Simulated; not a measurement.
## Slab bands of 1 layer of Pb on Cu(111)

Aim: the slab bands of 1 layer of Pb on Cu(111), with their weight on the outer layers.

Calculated with an electronic-structure code; plane-wave DFT, LDA, built-in PAW, in the first sound run; inputs show where later runs differ.

This is a report of a sequence of runs, with most program output left out.

## (1) Starting point

The cell holds 9 atoms: 8 Cu and 1 Pb. Cell: a = 2.553 Å, b = 2.553 Å, c = 34.674 Å, α = 90.0°, β = 90.0°, γ = 60.0°. Vacuum lies along c.

## (2) Relaxing the slab

The structure is relaxed first, because levels and dipoles at a surface follow the positions of the outer atoms.

input.yaml

```yaml
crystal:
  lattice:
    - [2.5526554801, 0.0, 0.0]
    - [1.27632774, 2.2106644929, 0.0]
    - [0.0, 0.0, 34.6738757742]
  atoms:
    - { symbol: Cu, position: [0.3333333333, 0.3333333333, 0.2595614075] }
    - { symbol: Cu, position: [0.6666666667, 0.6666666667, 0.3196710556] }
    - { symbol: Cu, position: [0.0, 0.0, 0.3797807038] }
    - { symbol: Cu, position: [0.3333333333, 0.3333333333, 0.4398903519] }
    - { symbol: Cu, position: [0.6666666667, 0.6666666667, 0.5] }
    - { symbol: Cu, position: [0.0, 0.0, 0.5601096481] }
    - { symbol: Cu, position: [0.3333333333, 0.3333333333, 0.6202192962] }
    - { symbol: Cu, position: [0.6666666667, 0.6666666667, 0.6803289444] }
    - { symbol: Pb, position: [0.0, 0.0, 0.7404385925] }
kpoints:
  mp_grid: { grid: [18, 18, 1] }
hamiltonian:
  xc: lda
scf:
  occupations: { method: fermi_dirac, width: 0.1 }
  convergence: { dr2_threshold: 1.0e-08 }
efield:
  axis: 3
  dipole_correction: true
  ramp_position: 0.97
  ramp_width: 0.06
relax:
  f_tol: 0.01
  max_steps: 60
  constraints: [{ sites: [2, 3, 4, 5] }]
output:
  write_potential: true
  write_density: true
  volumetric_format: npy
```

Started as:

```bash
> dft run input.yaml --threads 4 --pin off --max-ram 12288MiB --backend cpu --events-out ev --progress --plain --runs-dir out
```

It took 1.8 min on 4 threads of Arm Neoverse V2, shared host; peak memory 0.99 GiB; 7.3 min of CPU time.

Relaxation path:

```
step  energy less that of the first step (eV)  largest force component (eV/Å)
   1                                   0.0000                          3.0317
   2                                  -0.4925                          0.9151
   3                                  -0.5910                          0.1262
   4                                  -0.5944                          0.0117
   5                                  -0.5944                          0.0003
```

The run keeps the 6 symmetry operations that it works with, so distortions that break them were not tested.

The atoms that moved most (Å):

```
atom     dx     dy      dz  length
 Pb9  0.000  0.000   0.293   0.293
 Cu1  0.000  0.000   0.226   0.226
 Cu8  0.000  0.000  -0.199   0.199
 Cu2  0.000  0.000   0.105   0.105
 Cu7  0.000  0.000  -0.099   0.099
```

This step gave:

| Item | Value |
| --- | --- |
| energy at zero smearing | -64043.1249 eV |
| work function, upper face | 3.341 eV |
| work function, lower face | 5.101 eV |
| dipole along the normal | 0.05490 e·Å |
| step between the vacuum levels | -1.761 eV |

The relaxation took 5 steps and lowered the energy by 0.59 eV; the largest force on the free atoms ends at 3.0e-4 eV/Å.

The work function of the upper face is 3.34 eV.

## (3) Bands and layer weights

Projections on the atoms tell how each level spreads over the atomic layers. In a slab this thin or layered, weight on the outer layers doesn't make a level a surface state.

input.yaml

```yaml
crystal:
  lattice:
    - [2.5526554801, 0.0, 0.0]
    - [1.27632774, 2.2106644929, 0.0]
    - [0.0, 0.0, 34.6738757742]
  atoms:
    - { symbol: Cu, position: [0.3333333333, 0.3333333333, 0.2660888025] }
    - { symbol: Cu, position: [0.6666666667, 0.6666666667, 0.3227058039] }
    - { symbol: Cu, position: [0.0, 0.0, 0.3797807038] }
    - { symbol: Cu, position: [0.3333333333, 0.3333333333, 0.4398903519] }
    - { symbol: Cu, position: [0.6666666667, 0.6666666667, 0.5] }
    - { symbol: Cu, position: [0.0, 0.0, 0.5601096481] }
    - { symbol: Cu, position: [0.3333333333, 0.3333333333, 0.6173569972] }
    - { symbol: Cu, position: [0.6666666667, 0.6666666667, 0.6745788507] }
    - { symbol: Pb, position: [0.0, 0.0, 0.7488845802] }
kpoints:
  mp_grid: { grid: [18, 18, 1] }
  band_path:
    path: [[0, 0, 0], [0.5, 0, 0], [0.66666667, 0.33333333, 0], [0, 0, 0]]
    npoints: 24
hamiltonian:
  xc: lda
scf:
  occupations: { method: fermi_dirac, width: 0.05 }
  convergence: { dr2_threshold: 1.0e-09 }
efield:
  axis: 3
  dipole_correction: true
  ramp_position: 0.97
  ramp_width: 0.06
output:
  fatbands: true
  dos: { projected: true, e_range: [-8, 5] }
  write_potential: true
  write_density: true
  volumetric_format: npy
  elf: true
```

Run time: 84 s. Hardware: 4 threads; peak memory 1.4 GiB; 5.5 min of CPU time.

This step gave:

```yaml
energy_at_zero_smearing: -64043.1205 eV
work_function_upper_face: 3.340 eV
work_function_lower_face: 5.115 eV
dipole_along_the_normal: 0.05535 e·Å
step_between_the_vacuum_levels: -1.775 eV
```

The density of states has structure finer than the step of the table below, so its rows give means over 0.25 eV, whole bins alone (the curve runs from -8 to 2 eV). Peaks (eV: height): -3.240: 33.2, -2.980: 35.1, -2.850: 32.2, -2.300: 38.2, -1.910: 32.1, -1.780: 37.4, -1.680: 38.0.

Density of states against energy, zero at the Fermi level; means over each step:

energy (eV), density of states (states/eV a cell) and a bar:
```
    -7.75        1.2 
    -7.50        1.2 
    -7.25        1.2 
    -7.00        1.5 
    -6.75        1.6 
    -6.50        1.6 
    -6.25        1.9 #
    -6.00        2.2 #
    -5.75        2.8 ##
    -5.50        3.8 ##
    -5.25        5.1 ####
    -5.00        8.4 #######
    -4.75        9.8 ########
    -4.50       14.8 #############
    -4.25       17.8 ################
    -4.00       14.5 #############
    -3.75       17.9 ################
    -3.50       22.2 ####################
    -3.25       27.0 ########################
    -3.00       29.5 ###########################
    -2.75       26.7 ########################
    -2.50       24.2 ######################
    -2.25       27.9 #########################
    -2.00       27.4 #########################
    -1.75       33.0 ##############################
    -1.50       15.6 ##############
    -1.25        3.9 ###
    -1.00        3.4 ##
    -0.75        3.3 ##
    -0.50        2.8 ##
    -0.25        2.8 ##
     0.00        3.1 ##
     0.25        2.7 #
     0.50        2.8 ##
     0.75        2.5 #
     1.00        2.8 #
     1.25        2.3 #
     1.50        2.6 #
     1.75        2.8 ##
```

Projected DOS per atom over height of the atomic layer and energy from the Fermi level. Layers: Cu Cu Cu Cu Cu Cu Cu Cu Pb from below.

Values in states/eV, 22 rows by 9 columns, each cell a mean:
```
0.15 0.15 0.14 0.13 0.12 0.13 0.13 0.16 0.52
0.15 0.17 0.14 0.13 0.13 0.14 0.14 0.14 0.40
0.22 0.21 0.18 0.19 0.18 0.18 0.16 0.17 0.37
0.23 0.22 0.20 0.21 0.21 0.21 0.21 0.20 0.42
0.29 0.24 0.25 0.24 0.26 0.24 0.25 0.22 0.41
0.31 0.26 0.27 0.29 0.28 0.28 0.27 0.27 0.34
0.39 0.32 0.34 0.34 0.36 0.33 0.31 0.30 0.42
2.26 1.79 1.61 1.48 1.51 1.12 0.78 0.46 0.29
4.66 3.82 3.45 3.84 3.97 4.05 3.99 2.29 0.35
3.45 2.38 3.33 3.28 3.31 2.99 3.36 3.44 0.31
4.80 2.68 2.75 3.27 3.32 2.95 2.20 3.03 0.33
2.41 3.22 3.55 3.36 3.21 3.48 3.80 4.36 0.25
1.80 2.16 2.38 2.23 2.23 2.36 1.95 2.79 0.33
1.31 2.22 1.93 2.12 2.06 1.99 1.92 2.42 0.37
0.84 2.00 1.51 1.34 1.31 1.60 2.08 1.82 0.34
0.51 1.16 1.00 0.75 0.73 0.94 1.17 0.86 0.32
0.30 0.45 0.42 0.37 0.37 0.46 0.55 0.44 0.33
0.20 0.25 0.28 0.25 0.23 0.27 0.32 0.25 0.27
0.14 0.20 0.21 0.17 0.19 0.19 0.21 0.18 0.17
0.12 0.17 0.18 0.15 0.17 0.16 0.18 0.15 0.25
0.08 0.15 0.12 0.14 0.11 0.14 0.13 0.13 0.20
0.06 0.14 0.10 0.12 0.10 0.12 0.12 0.11 0.26
```
Columns: height of the atomic layer (Å) from 9.23 to 26.0 (not evenly spaced); rows upwards: energy from the Fermi level (eV) from -7.96 to 1.95.

Shares of the projected weight; 9 atomic layers. The electronic bands at the labelled points (eV, zero at the Fermi level):

```
  point  band 80  band 81  band 82  band 83  band 84  band 85  band 86  band 87
      Γ    -1.90    -1.90    -1.84    -1.72    -1.72    -1.61    -1.61    -0.43
halfway    -1.86    -1.69    -1.64    -1.57    -1.04    -0.20     0.95     2.33
      M    -0.90    -0.37     0.15     0.57     0.90     1.13     1.30     1.47
halfway     0.66     0.91     1.15     1.43     1.71     2.05     2.44     2.78
      K    -1.64     2.76     3.15     3.20     3.31     3.33     3.33     3.60
halfway    -1.74    -1.70    -1.66    -1.27    -0.61     0.31     1.53     2.94
      Γ    -1.90    -1.90    -1.84    -1.72    -1.72    -1.61    -1.61    -0.43
```

Of the projections kept (top two layers, bottom two layers, interior), the largest for each band there; the rest of the weight can lie on other orbitals:

```
point              band 80              band 81                 band 82        band 83        band 84                 band 85                 band 86                 band 87
    Γ        interior 0.75        interior 0.75  bottom two layers 0.41  interior 0.79  interior 0.79  bottom two layers 0.65  bottom two layers 0.65  bottom two layers 0.61
    M  top two layers 0.55        interior 0.53           interior 0.65  interior 0.68  interior 0.62           interior 0.65           interior 0.71  bottom two layers 0.69
    K  top two layers 0.72  top two layers 0.82           interior 0.59  interior 0.80  interior 0.95           interior 0.72  bottom two layers 0.62           interior 0.77
    Γ        interior 0.75        interior 0.75  bottom two layers 0.41  interior 0.79  interior 0.79  bottom two layers 0.65  bottom two layers 0.65  bottom two layers 0.61
```

Surface states, by row:

```
point  level (eV from the Fermi level)  share on the top two layers  share on the bottom two layers
    Γ                           -2.986                      0.04876                          0.7418
    Γ                           -2.808                      2.70e-4                          0.7991
    Γ                           -2.808                      2.70e-4                          0.7991
    K                           -2.841                      1.11e-5                          0.9801
    K                           -2.793                      1.83e-4                          0.9929
    K                           -2.112                      5.35e-4                           0.906
    K                           -1.643                       0.7244                         0.03621
    M                           -1.852                       0.8924                         0.01435
    M                           -1.394                      2.10e-5                           0.977
    M                          -0.8985                       0.5517                          0.2967
```

Valence density in the ca plane at fractional y = 0.000, with atoms of Cu and Pb within 0.2 Å of it. It is the smooth field of the valence electrons, not physical close to the nuclei.

Values in e/Å³, 5 rows by 16 columns, each cell a mean:
```
 0  0  9  8  0  0  0  0  1  5  1  0  0  0  0  0
 1  0  1  1  0  0  1  0  0  1  0  0  0  0  0  0
 1  1  0  0  1  1  1  1  0  1  0  0  0  0  0  0
 0  0  2  2  0  0  0  0  0  2  1  0  0  0  0  0
 0  0 15 15  0  0  0  0  1  7  1  0  0  0  0  0
```
Columns run along c (16.0 Å, from fractional 0.48 to 0.94 of the cell), rows up along a (2.6 Å). Atoms in or near the plane, at fractional coordinates: Cu at (0.56, 0.00), Pb at (0.75, 0.00).

Electrostatic potential energy in the ca plane at fractional y = 0.000, with atoms of Cu and Pb within 0.2 Å of it. With pseudopotentials it is smooth inside the atoms' cores, unlike the true potential.

Ten even steps from '0' (-36 eV) to '9' (12 eV), each cell a mean:
```
99999820006999999999998501202799999999999999
98889852137988899988899720004899999999999999
87678987689976689866799863247899999999999999
85458999999864578744689887678999999999999999
86468998889865589855789875468999999999999999
98789973358987899877899740016899999999999999
99999830016999999999998611103799999999999999
99999710005999999999998502411799999999999999
```
Columns run along c (16.0 Å, from fractional 0.48 to 0.94 of the cell; values clipped at the 3rd and 97th percentile), rows up along a (2.6 Å). Atoms in or near the plane, at fractional coordinates: Cu at (0.56, 0.00), Pb at (0.75, 0.00).

ELF in the ca plane at fractional y = 0.000, with atoms of Cu and Pb within 0.2 Å of it. It is the smooth field of the valence electrons, not physical close to the nuclei.

Ten even steps from '0' (0.00) to '9' (0.84), each cell a mean:
```
22233226742232222222333430014564200000000000
22222223322222222222223342234553100000000000
22222222222222222222222334444432000000000000
22222222222222222222222233333321000000000000
22222222222222222222222334444321000000000000
22222222222222222222223343344542100000000000
22223225632222222222233431024554200000000000
22333238952233222333333420014565210000000000
```
Columns run along c (16.0 Å, from fractional 0.48 to 0.94 of the cell), rows up along a (2.6 Å). Atoms in or near the plane, at fractional coordinates: Cu at (0.56, 0.00), Pb at (0.75, 0.00).

The work function of the upper face is 3.34 eV.

## (4) With spin-orbit coupling

This step: plane-wave DFT, PBE, fully relativistic PAW with spin-orbit coupling.

Heavy atoms split their bands by spin-orbit coupling, so the bands are run again with fully relativistic files.

input.yaml, the sections that differ from step 3:

```yaml
hamiltonian:
  xc: pbe
  pseudopotentials: { kind: paw_fr }
magnetization:
  noncollinear: true
  spin_orbit: true
scf:
  occupations: { method: fermi_dirac, width: 0.05 }
  convergence: { dr2_threshold: 1.0e-08 }
output:
  fatbands: true
  write_potential: true
  write_density: true
  volumetric_format: npy
kpoints:
  mp_grid: { grid: [18, 18, 1] }
  band_path:
    path: [[0, 0, 0], [0.5, 0, 0], [0.66666667, 0.33333333, 0], [0, 0, 0]]
    npoints: 14
# crystal, efield: as in step 3
```

Run time: 10 min. Hardware: 4 threads; peak memory 4.7 GiB; 41 min of CPU time.

This step gave:

| Property | Result |
| --- | --- |
| energy at zero smearing | -64944.1305 eV |
| work function, upper face | 3.049 eV |
| work function, lower face | 4.761 eV |
| dipole along the normal | 0.05339 e·Å |
| step between the vacuum levels | -1.712 eV |

Shares of the projected weight; 9 atomic layers. The electronic bands at the labelled points (eV, zero at the Fermi level):

```
  point  band 163  band 164  band 165  band 166  band 167  band 168  band 169  band 170
      Γ     -1.81     -1.81     -1.74     -1.74     -1.65     -1.65     -1.63     -1.63
halfway     -1.61     -1.60     -1.54     -1.54     -1.02     -1.02     -0.20     -0.18
      M      0.15      0.15      0.57      0.57      0.91      0.91      1.13      1.13
halfway      1.14      1.15      1.42      1.43      1.71      1.72      2.04      2.05
      K      3.16      3.16      3.20      3.20      3.31      3.31      3.33      3.33
halfway     -1.63     -1.63     -1.25     -1.24     -0.61     -0.59      0.30      0.33
      Γ     -1.81     -1.81     -1.74     -1.74     -1.65     -1.65     -1.63     -1.63
```

Of the projections kept (top two layers, bottom two layers, interior), the largest for each band there; the rest of the weight can lie on other orbitals:

```
point       band 163       band 164       band 165       band 166       band 167       band 168                band 169                band 170
    Γ  interior 0.76  interior 0.76  interior 0.84  interior 0.84  interior 0.79  interior 0.79  bottom two layers 0.68  bottom two layers 0.68
    M  interior 0.65  interior 0.65  interior 0.67  interior 0.67  interior 0.62  interior 0.62           interior 0.66           interior 0.66
    K  interior 0.60  interior 0.60  interior 0.79  interior 0.78  interior 0.92  interior 0.93           interior 0.48           interior 0.79
    Γ  interior 0.76  interior 0.76  interior 0.84  interior 0.84  interior 0.79  interior 0.79  bottom two layers 0.68  bottom two layers 0.68
```

Surface states, by row:

```
point  level (eV from the Fermi level)  share on the top two layers  share on the bottom two layers
    Γ                           -2.887                      6.10e-5                          0.8679
    Γ                           -2.887                      6.10e-5                          0.8679
    K                           -2.989                       0.8749                        0.001418
    K                           -2.929                      6.12e-4                          0.9689
    K                           -2.776                            0                          0.9997
    K                           -2.773                      5.06e-6                          0.9819
    K                           -2.713                      3.02e-6                          0.9785
    K                           -2.469                       0.8359                               0
    K                           -2.122                      7.72e-4                          0.8903
    K                           -2.062                      3.39e-4                          0.9393
    K                           -1.196                       0.9759                         2.02e-6
    K                           -1.147                       0.9773                         1.01e-6
    M                           -1.353                      5.21e-4                          0.9179
    M                           -1.353                      5.21e-4                          0.9179
    M                          -0.9167                       0.5196                          0.3234
    M                          -0.9167                       0.5196                          0.3234
```

The work function of the upper face is 3.05 eV.

## (5) Close to the zone centre

A Rashba splitting shows at small k, so a short path out of the zone centre is sampled finely.

Changes to input.yaml since step 4:

```diff
@@ -36,4 +36,2 @@
   mp_grid: { grid: [18, 18, 1] }
-  band_path:
-    path: [[0, 0, 0], [0.5, 0, 0], [0.66666667, 0.33333333, 0], [0, 0, 0]]
-    npoints: 14
+  band_path: { path: [[0, 0, 0], [0.1056, 0, 0]], npoints: 30 }
```

It took 8.9 min on 4 threads; peak memory 4.7 GiB; 35 min of CPU time.

Shares of the projected weight; 9 atomic layers. Electronic bands along the path, in eV, zero at the Fermi level:

```
  point  band 171  band 172  band 173  band 174  band 175  band 176  band 177  band 178
      Γ     -1.53     -1.53     -0.45     -0.45      0.98      0.98      2.79      2.79
halfway     -1.25     -1.24     -0.20     -0.18      1.07      1.09      2.87      2.87
    end     -0.71     -0.70      0.36      0.39      1.37      1.40      3.13      3.14
```

Of the projections kept (top two layers, bottom two layers, interior), the largest for each band there; the rest of the weight can lie on other orbitals:

```
point                band 171                band 172                band 173                band 174             band 175             band 176             band 177             band 178
    Γ  bottom two layers 0.66  bottom two layers 0.66  bottom two layers 0.62  bottom two layers 0.62  top two layers 0.65  top two layers 0.65  top two layers 0.56  top two layers 0.56
  end           interior 0.62           interior 0.61           interior 0.47  bottom two layers 0.47  top two layers 0.70  top two layers 0.65  top two layers 0.54        interior 0.53
```

Surface states, by row:

```
point  level (eV from the Fermi level)  share on the top two layers  share on the bottom two layers
    Γ                           -2.887                      6.10e-5                          0.8679
    Γ                           -2.887                      6.10e-5                          0.8679
```

The levels on this short path go into the next step.

## (6) Spin splitting

This step: plane-wave DFT, PBE, fully relativistic PAW with spin-orbit coupling; spin splitting near the zone centre.

Levels that meet at the zone centre are followed outwards; a split that grows in proportion to k gives the Rashba parameter as ΔE/2k.

This step gave:

```
largest split over 2k that stays linear in k : 0.1266 eV Å
```

Groups of levels that meet at the zone centre and whose split, tested at two k, grows in proportion to k or stays under 1 meV; groups that fail this test are left out. Spin splitting, by row:

```
level at the first point (eV from the Fermi level)  states  split at k = 0.030 1/A (eV)  split over 2k (eV Å)
                                            -2.431       2                       0.0055               0.09162
                                            -2.387       2                            0                     0
                                            -2.269       2                       0.0013               0.02166
                                            -2.223       2                      3.00e-4                     0
                                            -2.202       2                      2.00e-4                     0
                                            -2.141       2                      1.00e-4                     0
                                            -2.093       2                      6.00e-4                     0
                                           -0.4496       2                       0.0076                0.1266
                                              0.98       2                       0.0034               0.05664
```

[end of part 1 of 2]

[Logs are printed without paths, hosts, clocks, repeated set-up lines and the standing remarks that a program may print on its own settings, such as how far it seeks lower states.]

[Hosts, paths, dates, database ids (printed as entryN), source tags and the programs' standing remarks are cut or masked in the printed files.]

[Maps of the electrostatic potential energy from the program leave out the sawtooth potential of an applied field or a dipole correction, so their vacuum need not be flat; planar profiles and work functions include it.]

[The density of states shown here was stored with 400 of the rows of the run's finer table, so its peaks can read low, often by over a quarter, or be missed, and its means over a window can be off by a tenth or more.]
